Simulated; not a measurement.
# Simulated STM of honeycomb BAs on Al(111), part 2 of 3

What would an STM show on honeycomb BAs on Al(111) at several biases?

Plane-wave DFT, PBE-D3(BJ), built-in PAW (the session's first sound run).

So far, work function, upper face (eV): step 2 (relaxation) 4.64.

## 3. Band densities for the images

This step: plane-wave DFT, PBE-D3(BJ), built-in PAW; Tersoff-Hamann images.

In the Tersoff-Hamann model the current follows the density of the states between the Fermi level and the bias, at the tip's place. That density is a faint tail, so the mesh is dense, empty bands are added and converged tightly, and narrow windows give the spectrum.

input.yaml reads:

```yaml
crystal:
  lattice:
    - [5.8716522377, 0.0, 0.0]
    - [-2.9358261188, 5.085, 0.0]
    - [0.0, 0.0, 27.0148057707]
  atoms:
    - { symbol: Al, position: [0.0, 0.0, 0.314642277] }
    - { symbol: Al, position: [0.0, 0.5, 0.314642277] }
    - { symbol: Al, position: [0.5, 0.0, 0.314642277] }
    - { symbol: Al, position: [0.5, 0.5, 0.314642277] }
    - { symbol: Al, position: [0.3333333333, 0.1666666667, 0.4011973539] }
    - { symbol: Al, position: [0.3333333333, 0.6666666667, 0.4011973539] }
    - { symbol: Al, position: [0.8333333333, 0.1666666667, 0.4011973539] }
    - { symbol: Al, position: [0.8333333333, 0.6666666667, 0.4011973539] }
    - { symbol: Al, position: [0.1720371209, 0.3413675867, 0.4836770395] }
    - { symbol: Al, position: [0.1666666667, 0.8333333333, 0.4833679955] }
    - { symbol: Al, position: [0.6586324133, 0.3306695342, 0.4836770395] }
    - { symbol: Al, position: [0.6693304658, 0.8279628791, 0.4836770395] }
    - { symbol: Al, position: [0.0196402685, 0.0189649894, 0.5634757149] }
    - { symbol: Al, position: [-0.0189649894, 0.5006752792, 0.5634757149] }
    - { symbol: Al, position: [0.4993247208, -0.0196402685, 0.5634757149] }
    - { symbol: Al, position: [0.5, 0.5, 0.5740941736] }
    - { symbol: As, position: [0.5, 0.5, 0.6692184498] }
    - { symbol: As, position: [0.8333333333, 0.1666666667, 0.6604159511] }
    - { symbol: As, position: [0.1666666667, 0.8333333333, 0.6648560597] }
    - { symbol: B, position: [0.4945339585, 0.8258118799, 0.6378642154] }
    - { symbol: B, position: [0.8312779213, 0.5054660415, 0.6378642154] }
    - { symbol: B, position: [0.1741881201, 0.1687220787, 0.6378642154] }
kpoints:
  mp_grid: { grid: [12, 12, 1] }
hamiltonian:
  xc: pbe
  dispersion: d3bj
scf:
  occupations: { method: fermi_dirac, width: 0.05 }
  convergence: { dr2_threshold: 1.0e-09 }
  n_extra_bands: 41
efield:
  axis: 3
  dipole_correction: true
  ramp_position: 0.97
  ramp_width: 0.06
output:
  band_densities:
    - { e_range: [-0.3, 0] }
    - { e_range: [-1.0, 0] }
    - { e_range: [-2.0, 0] }
    - { e_range: [0, 0.3] }
    - { e_range: [0, 1.0] }
    - { e_range: [0, 2.0] }
    - { e_range: [-2.0, -1.8] }
    - { e_range: [-1.8, -1.6] }
    - { e_range: [-1.6, -1.4] }
    - { e_range: [-1.4, -1.2] }
    - { e_range: [-1.2, -1.0] }
    - { e_range: [-1.0, -0.8] }
    - { e_range: [-0.8, -0.6] }
    - { e_range: [-0.6, -0.4] }
    - { e_range: [-0.4, -0.2] }
    - { e_range: [-0.2, 0.0] }
    - { e_range: [0.0, 0.2] }
    - { e_range: [0.2, 0.4] }
    - { e_range: [0.4, 0.6] }
    - { e_range: [0.6, 0.8] }
    - { e_range: [0.8, 1.0] }
    - { e_range: [1.0, 1.2] }
    - { e_range: [1.2, 1.4] }
    - { e_range: [1.4, 1.6] }
    - { e_range: [1.6, 1.8] }
    - { e_range: [1.8, 2.0] }
  band_residual_tolerance: 0.0001
  dos: { projected: true, e_range: [-5, 4] }
  write_potential: true
  write_density: true
  volumetric_format: npy
```

The run is started by

```bash
$ dft run input.yaml --threads 4 --pin off --max-ram 6144MiB --backend cpu --events-out ev --progress --plain --runs-dir out
```

Numbers of over 12 decimals in the logs are rounded to 6 here.

Output:

```text
[...]
Crystal: 22 atoms, lattice volume = 806.591 Å³
Basis set: ecut = 420 eV, 15691 PW (Γ)
Bands: 92, of which v1, the nominal top of the filled ones, is band 51 counted from 1 (50 counted from 0)
Symmetry: 3 space group operations
[...]
k-points: 26 of 144 (time reversal used)
[...]
SCF iter   1: F=—  HF=-23637.962577 eV  |F-HF|=—  |Δ(HF+E_count)|=         —  Δρ=1.75e-3  dr2=1.64e-1  ethr=1.77e-3  p=-0.121 e·Å  D=-2.71e-2 V/Å  ΔV_dip=0.73 eV  dr2_dipole=2.03e-2  V_vac-E_F(+/−)=4.68/3.94 eV  ⟨swp⟩=7.5  Hψ=11198  notcnv=0  defer=619
[...]
SCF iter   9: F=-23637.950674 eV  HF=-23637.950674 eV  |F-HF|=1.38e-10  |Δ(HF+E_count)|=   2.66e-9  Δρ=1.18e-7  dr2=2.26e-10  ethr=1.00e-12  p=-0.095 e·Å  D=-2.14e-2 V/Å  ΔV_dip=0.58 eV  dr2_dipole=3.10e-12  V_vac-E_F(+/−)=4.63/4.05 eV  ⟨swp⟩=28.3  Hψ=19110  notcnv=0
SCF 1 converged in 9 iterations: F = -23637.950674 eV  dr2 = 2.26e-10
[...]
SCF converged after 9 iterations
Free energy (F): -23637.950674 eV
[...]
Internal energy: -23637.891085 eV  (E = F + TS)
E sigma→0 (E₀):  -23637.920880 eV
Entropy (-TS):   -0.059589 eV (-2.709 meV/atom)
Fermi energy:    1.261251 eV
Dipole field:    D = -0.021423 V/Å  (p = -0.095493 e·Å, saw-weighted, corrected)
Work function:   Φ+ = 4.6335 eV   Φ− = 4.0547 eV
[...]
--- Band table (eV; the first three rows and the last of 26) ---
  k-point 0: bands = [... 47 lower, 0.1000, 0.1000, 0.1605, 0.4176, 0.4176, 1.5025, 1.5025, 1.7950, ... 37 higher]
  k-point 1: bands = [... 47 lower, -0.0723, 0.0840, 0.2730, 0.4532, 0.5385, 1.3370, 1.4756, 1.8813, ... 37 higher]
  k-point 2: bands = [... 47 lower, -0.1197, 0.0573, 0.2323, 0.6836, 0.9379, 1.1912, 1.4043, 1.8884, ... 37 higher]
  k-point 25: bands = [... 47 lower, 0.4827, 1.0725, 1.2754, 1.3154, 1.9561, 2.0238, 2.2675, 3.0157, ... 37 higher]
--- Band densities, each state counted as filled ---
  window                                       electrons  max residual (eV)  cut levels
  e_range: [-0.3, 0]                            2.444444             6.3e-6           0
  e_range: [-1, 0]                              7.916667             6.3e-6           0
  e_range: [-2, 0]                             16.958333             6.3e-6           0
  e_range: [0, 0.3]                             2.416667             2.9e-5           0
  e_range: [0, 1]                               8.263889             3.8e-5           0
  e_range: [0, 2]                              17.111111             3.8e-5           0
  e_range: [-2, -1.8]                           1.875000             3.0e-6           0
  e_range: [-1.8, -1.6]                         1.430556             2.5e-6           0
  e_range: [-1.6, -1.4]                         1.680556             2.5e-6           0
  e_range: [-1.4, -1.2]                         2.000000             2.5e-6           0
  e_range: [-1.2, -1]                           2.055556             3.5e-6           0
  e_range: [-1, -0.8]                           1.569444             3.5e-6           0
  e_range: [-0.8, -0.6]                         1.569444             3.6e-6           0
  e_range: [-0.6, -0.4]                         1.458333             3.2e-6           0
  e_range: [-0.4, -0.2]                         1.875000             2.6e-6           0
  e_range: [-0.2, 0]                            1.444444             6.3e-6           0
  e_range: [0, 0.2]                             1.388889             2.2e-5           0
  e_range: [0.2, 0.4]                           1.527778             2.9e-5           0
  e_range: [0.4, 0.6]                           1.555556             3.8e-5           0
  e_range: [0.6, 0.8]                           2.013889             3.3e-5           0
  e_range: [0.8, 1]                             1.777778             3.2e-5           0
  e_range: [1, 1.2]                             1.819444             3.5e-5           0
  e_range: [1.2, 1.4]                           2.194444             3.1e-5           0
  e_range: [1.4, 1.6]                           1.125000             2.8e-5           0
  e_range: [1.6, 1.8]                           2.055556             2.9e-5           0
  e_range: [1.8, 2]                             1.652778             3.3e-5           0
```

Run time: 93 s. Hardware: 4 threads of Arm Neoverse V1, shared host; peak memory 3.2 GiB.

Reading the cycles: dr2 is the Hartree energy of the density residual (eV), the measure of convergence; HF is the Harris–Foulkes estimate of the energy, which meets the free energy F at convergence.

Numbers from this step:

- energy at zero smearing: -23637.9209 eV
- work function, upper face: 4.633 eV
- work function, lower face: 4.055 eV
- dipole along the normal: -0.09549 e·Å
- decay constant at -0.3 V: 1.321 Å⁻¹
- decay constant at -1 V: 1.305 Å⁻¹
- decay constant at -2 V: 1.301 Å⁻¹
- decay constant at +0.3 V: 1.264 Å⁻¹
- decay constant at +1 V: 1.028 Å⁻¹
- decay constant at +2 V: 1.027 Å⁻¹
- step between the vacuum levels: 0.5787 eV

Tip height over the top atom over a1 and a2. Constant current at the density 2.631e-05 e/Å^3, sample bias +0.3 V.

Ten even steps from '_' (2.75 Å) to '@' (3.24 Å):
```
..::==++****++==::....::--++++++++==::..
::==**######**==::____..::======--::....
==++########++--..____..::------::....::
++**######**==::______::--------::..::--
++**####**++--..__..::====++==--::::::--
==++**++++--::..::--++******++==::::::--
--======--::::::==++########**==::....::
::::::::::::::==**##%%@@%%##**==::____..
..........::==**##@@@@@@@@##++--..______
........::--++##%%@@@@@@%%##++::______..
::::::::--==**##@@@@@@@@##**==::....::::
====------++**##%%@@%%##**==--::::--====
**++==----==**########**++----==++++****
##++==----==++++****++==----==++**##%%##
##++==::::::--======------==++##%%@@@@%%
**++::..__..::::::::::::--++##%%@@@@@@%%
++--..______..::::....::==**##@@@@@@@@##
==::______..::::::....::==**%%@@@@@@%%**
::..__..::------::....::==**##%%%%##**==
....::--==++++==::....::==++**####**==::
```
Columns: a1 from 0 to 0.95; rows upwards: a2 from 0 to 0.95.

Tip height over the top atom over a1 and a2. Constant current at the density 4.461e-06 e/Å^3, sample bias +1 V.

Ten even steps from '0' (4.974 Å) to '9' (5.044 Å):
```
23567765320000000001
35678765320000001122
56788765321111122234
67888764322223333345
67777654333344444445
66666544445566554445
55555444567777654444
33344445678988654333
22233456899997643222
11223457899987532100
00123467999975321000
00123467898764210000
00013457787643100000
00012356665431000000
00012345554320000000
00012344443210000000
00012344432100000000
00023444432000000000
00234555421000000000
12356665321000000000
```
Columns: a1 from 0 to 0.95; rows upwards: a2 from 0 to 0.95.

Tip height over the top atom over a1 and a2. Constant current at the density 1.363e-07 e/Å^3, sample bias -0.3 V.

Ten even steps from '_' (4.85 Å) to '@' (5.21 Å):
```
++**##%%@@@@%%##**++==----------------==
**##%%@@@@@@%%##**==--::::::::::::--==++
##%%@@@@@@@@%%##++--::..........::--==++
##@@@@@@@@@@##**==::..________..::--==**
%%@@@@@@@@%%**++--..__________..::--++**
##%%%%%%##**++--::____________..::--++**
########**++--::..____________..::--++**
******++==--::..______________..::--==++
++++++==--::..__________________..::--==
======--::..________..__________..::--==
==----::..______________________..::--==
==--::..______________________..::----==
==--::..____________________..::--======
==--::..__________________..::--==++++++
==--::..______............::--==++++++++
==--::......::::::::::::::--==++++**++++
==--::::::----------------==++++****++++
--------==++++++======--====++++++++++==
======++********++++========++++++++====
==++**####%%####**++====--==============
```
Columns: a1 from 0 to 0.95; rows upwards: a2 from 0 to 0.95.

Tip height over the top atom over a1 and a2. Constant current at the density 2.491e-04 e/Å^3, sample bias -2 V.

Ten even steps from '_' (2.80 Å) to '@' (3.24 Å):
```
--++**%%%%%%%%##++--......::::::::::..::
++##%%@@@@@@%%**==::______............--
**%%@@@@@@@@%%**==..______..........::==
##%%@@@@@@%%##++--..____..::::....::--++
##%%@@@@%%##++--::..::::------::::::==**
##%%%%%%##**==--::--====++++==------==++
****##**++==------++********++==------++
==++++==--::--==++**##%%##**++--::::--==
------::::::--++**%%%%%%%%**++--......::
::::......::==**##%%@@%%##**==::______..
..........--++**%%%%%%%%**==::______....
::::....::--++**##%%##**++--..____..::::
--::....::--==********++--::....::------
--::......::==++++++==--::....::--======
==::..____::----==--::......::==++++++++
--::______..::----::......::--++++**++++
--..____..::----::::....::--==++****++==
::..__..----====--::....::--==++++++==--
....::==++++**++==--::..::--==++++==--::
::--==**######**++--::..::----==----::..
```
Columns: a1 from 0 to 0.95; rows upwards: a2 from 0 to 0.95.

Density over a1 and a2. Constant height 5 Å over the top atom, sample bias +2 V.

Ten even steps from '0' (8.15 × 1e-6 e/Å³) to '9' (9.22 × 1e-6 e/Å³):
```
34567775432234444433
45788875421122333223
57899865310011111223
67898753100000111124
67887642000000001124
56776421000000000124
55554210000111000123
44432100011111000013
33321100112211000012
33221001122210000012
33211001122110000123
44311001111100012344
54310000111000124566
64310000000011346777
64210000000113468998
64200000011134689998
53100011112245799997
42111222222346799976
32233444333346788764
33455665433345666543
```
Columns: a1 from 0 to 0.95; rows upwards: a2 from 0 to 0.95.

The local density of states 4 A over the top atom by energy, zero at the Fermi level; values in e/(Å³ eV):

```csv
energy (eV),mean over the cell,over As (atom 17),over B (atom 20)
-1.90,2.3e-6,6.8e-6,1.5e-6
-1.70,3.7e-6,8.8e-6,3.0e-6
-1.50,1.3e-5,2.0e-5,1.2e-5
-1.30,1.2e-5,1.5e-5,1.1e-5
-1.10,1.6e-5,2.5e-5,1.4e-5
-0.90,1.3e-5,2.0e-5,1.1e-5
-0.70,1.3e-5,1.5e-5,1.0e-5
-0.50,8.6e-6,5.2e-6,6.3e-6
-0.30,7.6e-6,4.9e-6,5.4e-6
-0.10,5.1e-6,6.0e-6,3.7e-6
0.10,6.3e-6,8.3e-6,4.8e-6
0.30,6.5e-6,1.4e-5,5.1e-6
0.50,1.6e-5,3.1e-5,1.4e-5
0.70,1.0e-4,1.2e-4,9.9e-5
0.90,4.6e-5,4.2e-5,4.2e-5
1.10,4.4e-5,3.0e-5,4.0e-5
1.30,3.9e-5,3.2e-5,3.6e-5
1.50,1.5e-5,1.3e-5,1.3e-5
1.70,3.5e-5,4.1e-5,3.2e-5
1.90,2.8e-5,3.0e-5,2.6e-5
```

States from 0 to 2 eV. Table of planar mean of the window's density by height over the top atom:

```csv
height over the top atom (Å),planar mean of the window's density (e/Å³)
1.50,0.00898
1.75,0.00571
2.00,0.00357
2.25,0.00222
2.50,0.00137
2.75,8.4e-4
3.00,5.2e-4
3.25,3.1e-4
3.50,1.9e-4
3.75,1.1e-4
4.00,6.8e-5
4.25,4.1e-5
4.50,2.4e-5
4.75,1.4e-5
5.00,8.5e-6
5.25,5.0e-6
5.50,3.0e-6
5.75,1.8e-6
6.00,1.0e-6
6.25,6.1e-7
6.50,3.5e-7
6.75,2.0e-7
7.00,1.1e-7
```

Projected DOS per atom over height of the atomic layer and energy from the Fermi level. Layers: Al4 Al4 Al4 Al4 B3 As3 from below.

Ten even steps from '_' (0.138 states/eV) to '@' (0.686 states/eV), each cell a mean:
```
##**++++##==
%%**++++%%++
**++======::
##++++==--::
##++==++::..
##++++++__..
**======__..
##++++==..--
++==--==__..
++==--==__..
**====--__--
**==----__++
**======--##
++--==----**
++====----++
==----::++##
==------**##
++====--%%@@
==----::++++
====----++**
--::::::****
::----::====
```
Columns: height of the atomic layer (Å) from 8.5 to 18.0 (not evenly spaced); rows upwards: energy from the Fermi level (eV) from -4.97 to 3.92.

Band density in the ca plane at fractional y = 0.500, with atoms of Al and As and B within 0.2 Å of it.

Values in units of 1e-2 Å⁻³, 9 rows by 16 columns, each cell a mean:
```
0.5 0.8 0.7 0.6 0.7 1.3 0.8 0.5 0.9 0.4 0.2 0.0 0.0 0.0 0.0 0.0
0.8 0.8 0.9 1.0 0.9 1.3 0.8 0.7 1.6 0.7 0.2 0.0 0.0 0.0 0.0 0.0
0.8 0.8 1.0 1.1 0.9 1.0 0.7 0.6 0.6 0.3 0.2 0.0 0.0 0.0 0.0 0.0
0.6 0.7 0.7 0.6 0.7 0.7 0.8 0.3 0.2 0.3 0.6 0.2 0.0 0.0 0.0 0.0
0.3 0.7 0.6 0.4 0.6 0.6 0.7 0.2 0.2 0.2 0.6 0.2 0.0 0.0 0.0 0.0
0.7 0.7 0.8 0.7 0.7 0.7 0.8 0.5 0.1 0.2 0.4 0.1 0.0 0.0 0.0 0.0
0.7 0.8 1.0 1.0 0.8 0.7 0.7 0.6 0.1 0.1 0.1 0.0 0.0 0.0 0.0 0.0
0.8 0.9 0.9 0.8 0.8 0.8 1.0 0.7 0.1 0.0 0.1 0.0 0.0 0.0 0.0 0.0
0.4 0.9 0.6 0.5 0.7 1.0 0.7 0.5 0.2 0.1 0.1 0.0 0.0 0.0 0.0 0.0
```
Columns run along c (16.0 Å, from fractional 0.31 to 0.90 of the cell), rows up along a (5.9 Å). Atoms in or near the plane, at fractional coordinates: Al at (0.31, 0.00), Al at (0.31, 0.50), Al at (0.56, 0.98), Al at (0.57, 0.50), As at (0.67, 0.50), B at (0.64, 0.83).

Band density in the ca plane at fractional y = 0.500, with atoms of Al and As and B within 0.2 Å of it.

Ten even steps from '0' (-0.011 Å⁻³) to '9' (0.068 Å⁻³), each cell a mean:
```
43333333334555322344433322111111111111111111
44444433345555433467746422111111111111111111
44444444445554434569946521111111111111111111
44445554445554334457745421111111111111111111
44445554444544344444443322211111111111111111
44444444444444444433333334321111111111111111
44444333344444432222233236632111111111111111
54433333334444422212243006842111111111111111
54443333334444432222233116742111111111111111
44444444444444443322222235432111111111111111
44444544444443444322122223221111111111111111
44444555444443344322111111111111111111111111
44444554444444444422111111111111111111111111
44444444444444555432111111111111111111111111
44433333344445443332111111111111111111111111
44333332334455322233222222111111111111111111
```
Columns run along c (16.0 Å, from fractional 0.35 to 0.95 of the cell), rows up along a (5.9 Å). Atoms in or near the plane, at fractional coordinates: Al at (0.56, 0.98), Al at (0.57, 0.50), As at (0.67, 0.50), B at (0.64, 0.83).

Band density in the ca plane at fractional y = 0.500, with atoms of Al and As and B within 0.2 Å of it.

Values in Å⁻³, 9 rows by 16 columns, each cell a mean:
```
0.03 0.05 0.05 0.03 0.04 0.06 0.04 0.04 0.08 0.06 0.02 0.00 0.00 0.00 0.00 0.00
0.05 0.05 0.05 0.05 0.05 0.06 0.05 0.07 0.12 0.08 0.01 0.00 0.00 0.00 0.00 0.00
0.05 0.05 0.05 0.05 0.05 0.05 0.04 0.06 0.07 0.08 0.03 0.01 0.00 0.00 0.00 0.00
0.04 0.06 0.05 0.04 0.05 0.05 0.05 0.03 0.04 0.06 0.09 0.03 0.00 0.00 0.00 0.00
0.02 0.06 0.04 0.03 0.04 0.05 0.04 0.01 0.03 0.03 0.09 0.04 0.00 0.00 0.00 0.00
0.05 0.05 0.05 0.04 0.05 0.05 0.05 0.04 0.02 0.04 0.07 0.02 0.00 0.00 0.00 0.00
0.05 0.05 0.05 0.06 0.05 0.05 0.04 0.04 0.01 0.01 0.01 0.01 0.00 0.00 0.00 0.00
0.05 0.05 0.05 0.05 0.05 0.05 0.05 0.05 0.01 0.00 0.01 0.00 0.00 0.00 0.00 0.00
0.03 0.06 0.05 0.03 0.04 0.05 0.04 0.03 0.02 0.01 0.01 0.00 0.00 0.00 0.00 0.00
```
Columns run along c (16.0 Å, from fractional 0.31 to 0.90 of the cell), rows up along a (5.9 Å). Atoms in or near the plane, at fractional coordinates: Al at (0.31, 0.00), Al at (0.31, 0.50), Al at (0.56, 0.98), Al at (0.57, 0.50), As at (0.67, 0.50), B at (0.64, 0.83).

By hand: a state at energy E under a flat barrier decays with κ = 0.512 √(barrier in eV) Å⁻¹. For the window at +0.3 V the mean barrier is 4.63 − (+0.15) = 4.48 eV, so κ = 1.08 Å⁻¹ for states at the zone centre; the fit gives 1.26 Å⁻¹. It is larger, as for states with momentum along the surface, which decay faster.

Over the biases and setpoints the corrugation runs from 0.059 to 0.67 Å.

(Continued in part 3 of 3.)

[Logs are printed without paths, hosts, clocks, repeated set-up lines and the standing remarks that a program may print on its own settings, such as how far it seeks lower states.]

[Hosts, paths, dates, database ids (printed as entryN), source tags and the programs' standing remarks are cut or masked in the printed files.]
